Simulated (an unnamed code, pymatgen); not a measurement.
## What cell gives these lines?

The list is the powder pattern of one crystalline phase, taken with Co Kα (mean) X-rays, λ = 1.79026 Å. It contains Rh and B.

The pattern is calculated, not measured: kinematic powder X-ray diffraction, neutral independent atoms without anomalous dispersion, Lorentz-polarisation factor of an unpolarised beam without monochromator (pymatgen; no thermal factor). Listed are all lines between 10° and 120°.

```csv
2θ (°),I
33.131,36.7
39.343,84.6
52.353,100.0
69.531,8.0
71.331,22.4
80.936,19.4
82.931,21.1
84.636,10.1
93.962,21.6
109.281,22.2
117.592,2.3
```

Find the lattice, the cell and the symmetry.

A cell with hexagonal axes accounts for every line: 1/d² = 4(h² + hk + k²)/(3a²) + l²/c². Least squares over the listed lines gives 4/(3a²) = 0.141422 and 1/c² = 0.101450 Å⁻².

```
 2θ (°)  1/d² obs  hkl  1/d² calc
 33.131   0.10145  001    0.10145
 39.343   0.14142  100    0.14142
 52.353   0.24287  101    0.24287
 69.531   0.40580  002    0.40580
 71.331   0.42427  110    0.42427
 80.936   0.52571  111    0.52572
 82.931   0.54722  102    0.54722
 84.636   0.56568  200    0.56569
 93.962   0.66714  201    0.66714
109.281   0.83007  112    0.83007
117.592   0.91305  003    0.91305
```

Cell: a = 3.0705 Å, c = 3.1396 Å; volume 25.6 Å³.

In the true structure no condition holds for general hkl: the lattice is primitive. The space group sets no further condition on zones or rows. Absences alone leave P3, P-3, P312, P321, P3m1, P31m, P-31m, P-3m1, P6, P-6, P6/m, P622, P6mm, P-6m2, P-62m and P6/mmm; intensities must choose among them.

The lines alone don't give the cell's content. In the model, 1 formula unit of B2Rh fills the cell, 8.5 Å³ a site, density 8.07 g/cm³.

The pattern was computed from this structure, B2Rh, P6/mmm (no. 191):

| site | atom | x | y | z |
| --- | --- | --- | --- | --- |
| 1a | Rh | 0 | 0 | 0 |
| 2d | B | 2/3 | 1/3 | 1/2 |

A made-up structure: cell and coordinates come from a PBEsol relaxation of a made-up starting structure.

What the underlying runs cost (B2Rh), all on 4 threads of Intel Xeon Platinum 8488C (Sapphire Rapids), shared host:

| program | run | level | atoms | k-mesh | cutoff | wall time |
| --- | --- | --- | --- | --- | --- | --- |
| pymatgen | X-ray powder pattern | – | – | – | – | 1.3 s |
| unnamed code | cell relaxation | PBEsol | 3 | 10×10×9 | 420 eV | 3.1 s |

[Logs are printed without paths, hosts, clocks, repeated set-up lines and the standing remarks that a program may print on its own settings, such as how far it seeks lower states.]

[A formula made up here can match a known compound.]
